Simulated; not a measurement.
# 2H-TiBr2 bilayer (2H stacking) in a perpendicular field, part 2 of 2

Wanted: the out-of-plane response of the 2H-TiBr2 bilayer (2H stacking). A positive field points along +c.

Plane-wave DFT, PBE-D4, built-in PAW.

So far. Step 11 (Relaxing in the field, field -0.1 V/Å): The dipole is -0.0597 e·Å, and the gap on the mesh 0.651 eV.

## (12) Response, atoms relaxed

This step: plane-wave DFT, PBE-D4, built-in PAW; response to a field along the normal, atoms relaxed.

The same analysis on the two relaxed runs holds the ionic part too; their mesh is coarser, so small differences from the held value can come from that.

This step gave:

| Quantity | Value |
| --- | --- |
| equivalent conductor thickness p/(ε₀AE) | 10.58 Å |

Dipole of the cell against applied field:

```tsv
applied field (V/Å)	dipole of the cell (e·Å)
-0.1000	-0.0597
0.1000	0.0597
```

Local field over the applied field, running mean. From the potentials at -0.1 and 0.1 V/Å; running mean over 2.5 Å. The local field over applied field by z:

```tsv
z (Å)	local field over applied field
4.5	0.999
5.0	0.996
5.5	0.989
6.0	0.969
6.5	0.916
7.0	0.790
7.5	0.648
8.0	0.521
8.5	0.375
9.0	0.223
9.5	0.140
10.0	0.0713
10.5	0.0120
11.0	0.0156
11.5	0.0736
12.0	0.127
12.5	0.219
13.0	0.324
13.5	0.375
14.0	0.364
14.5	0.375
15.0	0.336
15.5	0.236
16.0	0.136
16.5	0.0833
17.0	0.0224
17.5	0.00780
18.0	0.0598
18.5	0.133
19.0	0.204
19.5	0.351
20.0	0.502
20.5	0.630
21.0	0.766
21.5	0.904
22.0	0.964
22.5	0.987
23.0	0.995
23.5	0.998
```

The induced electron density oscillates, so the rows of the table below give means over windows of 2.92 Å about each position, cut where the curve ends. Its maxima inside the range that stand out by 2 % of the span (Å: e/Å³ per V/Å): 8.2: 0.00541, 11.1: 0.0142, 14.9: 0.00406, 17.8: 0.0143. Its minima: 10.2: -0.0143, 13.2: -0.00406, 17.0: -0.0142, 19.9: -0.00541.

Electrons, planar mean, per unit field. Induced electron density against z; means over each step:

```tsv
z (Å)	induced electron density (e/Å³ per V/Å)
5.55	1.8e-4
8.47	0.00130
11.39	4.0e-4
14.31	2.4e-4
17.23	1.7e-4
20.15	-0.00224
23.07	-7.2e-5
```

The induced dipole is that of a conductor 10.58 Å thick.

## (13) Varying the input: scf.eigensolver.kind = "davidson"

This step: plane-wave DFT, PBE-D4, built-in PAW.

A run with a changed input: it repeats the earlier run at 0.05 V/Å with scf.eigensolver.kind to davidson.

Contents of input.yaml:

```yaml
crystal:
  lattice:
    - [3.432706582, 0.0, 0.0]
    - [-1.716353291, 2.9728111038, 0.0]
    - [0.0, 0.0, 28.0732613857]
  atoms:
    - { symbol: Br, position: [0.3333333333, 0.6666666667, 0.3205897554] }
    - { symbol: Ti, position: [0.0, 0.0, 0.3807656459] }
    - { symbol: Br, position: [0.3333333333, 0.6666666667, 0.4408915509] }
    - { symbol: Br, position: [0.0, 0.0, 0.5591084491] }
    - { symbol: Ti, position: [0.3333333333, 0.6666666667, 0.6192343541] }
    - { symbol: Br, position: [0.0, 0.0, 0.6794102446] }
kpoints:
  mp_grid: { grid: [18, 18, 1] }
  band_path:
    path: [[0, 0, 0], [0.5, 0, 0], [0.33333333, 0.33333333, 0], [0, 0, 0]]
    npoints: 16
hamiltonian:
  xc: pbe
  dispersion: d4
scf:
  occupations: { method: fermi_dirac, width: 0.05 }
  convergence: { dr2_threshold: 1.0e-10 }
  eigensolver: { kind: davidson }
efield:
  axis: 3
  dipole_correction: true
  ramp_position: 0.97
  ramp_width: 0.06
  amplitude: 0.05
output:
  write_potential: true
  write_density: true
  volumetric_format: npy
```

Command:

```console
$ dft run input.yaml --threads 4 --pin off --max-ram 6144MiB --backend cpu --events-out ev --progress --plain --runs-dir out
```

The job ended after 12 s (4 threads of Intel Xeon Platinum 8375C at 2.90GHz (Ice Lake), shared host; peak memory 0.72 GiB).

Numbers from this step:

* dipole along the normal: 0.02964 e·Å
* gap along the path: 0.6702 eV
* smallest direct gap along the path: 0.9604 eV
* gap, the smaller of path and mesh: 0.6702 eV

The electronic bands at the labelled points (eV, zero at the Fermi level of the run, which the smearing sets inside the gap):

```tsv
point	band 23	band 24	band 25	band 26	band 27	band 28	band 29	band 30
Γ	-3.26	-3.26	-0.68	-0.48	0.64	0.64	0.72	0.72
halfway	-3.88	-3.80	-0.95	-0.87	0.54	0.72	0.75	0.83
M	-4.07	-3.97	-1.27	-1.16	1.13	1.15	1.20	1.25
halfway	-4.41	-4.33	-0.81	-0.72	0.91	0.98	1.26	1.32
K	-4.41	-4.34	-0.37	-0.29	0.67	0.74	1.08	1.31
halfway	-4.17	-4.07	-0.90	-0.82	0.40	0.61	0.89	0.96
Γ	-3.26	-3.26	-0.68	-0.48	0.64	0.64	0.72	0.72
```

```tsv
quantity	this run	earlier run	difference
dipole along the normal (e·Å)	0.02964	0.02964	1.5e-6
gap along the path (eV)	0.6702	0.6702	-2.0e-6
smallest direct gap along the path (eV)	0.9604	0.9604	-4.0e-6
```

Nothing in the table moves by 0.01 in its unit (for the dipole 0.5 % and 5e-5 e·Å). The run took 15 SCF cycles against 14.

The path shows an indirect gap of 0.67 eV (valence top at K, conduction bottom between K and Γ). The least direct gap is 0.96 eV.

## (14) The same run with other settings

Another changed input: it repeats the earlier run at 0.05 V/Å with scf.n_extra_bands to 8, scf.mixing.algorithm to anderson and scf.mixing.beta to 0.1.

input.yaml: that of step 13 with these lines changed.

```diff
@@ -23,3 +23,4 @@
   convergence: { dr2_threshold: 1.0e-10 }
-  eigensolver: { kind: davidson }
+  n_extra_bands: 8
+  mixing: { algorithm: anderson, beta: 0.1 }
 efield:
```

The job ended after 15 s (4 threads; peak memory 0.82 GiB).

The electronic bands at the labelled points (eV, zero at the Fermi level of the run, which the smearing sets inside the gap):

(Unchanged from step 13.)

```tsv
quantity	this run	earlier run	difference
dipole along the normal (e·Å)	0.02964	0.02964	-4.1e-7
gap along the path (eV)	0.6702	0.6702	0
smallest direct gap along the path (eV)	0.9604	0.9604	1.0e-6
```

Nothing in the table moves by 0.01 in its unit (for the dipole 0.5 % and 5e-5 e·Å). The run took 26 SCF cycles against 14.

On this path the gap is indirect, 0.67 eV, with the valence top at K and the conduction bottom between K and Γ. The least direct gap is 0.96 eV.

## (15) Summary of results

```json
{
 "gap without field": "0.696 eV",
 "ionisation energy, upper face": "3.84 eV",
 "electron affinity, upper face": "3.14 eV",
 "equivalent conductor thickness, atoms held": "10.5 Å",
 "equivalent conductor thickness, atoms relaxed": "10.6 Å"
}
```

What this shows: The induced dipole equals that of a perfect conductor 10.51 Å thick, while the outer atoms lie 10.07 Å apart; an out-of-plane ε follows only once a thickness t is chosen, by 1 − 1/ε = 10.51 Å / t. The gap goes from 0.70 eV to 0.41 eV at 0.3 V/Å. Letting the atoms follow the field adds 0.07 Å to the equivalent conductor thickness: the ionic part of the response. Semilocal functionals give gaps that are too small, and excitons are not included. Spin-orbit coupling is left out.

[Logs are printed without paths, hosts, clocks, repeated set-up lines and the standing remarks that a program may print on its own settings, such as how far it seeks lower states.]

[Hosts, paths, dates, database ids (printed as entryN), source tags and the programs' standing remarks are cut or masked in the printed files.]

[Maps of the electrostatic potential energy from the program leave out the sawtooth potential of an applied field or a dipole correction, so their vacuum need not be flat; planar profiles and work functions include it.]
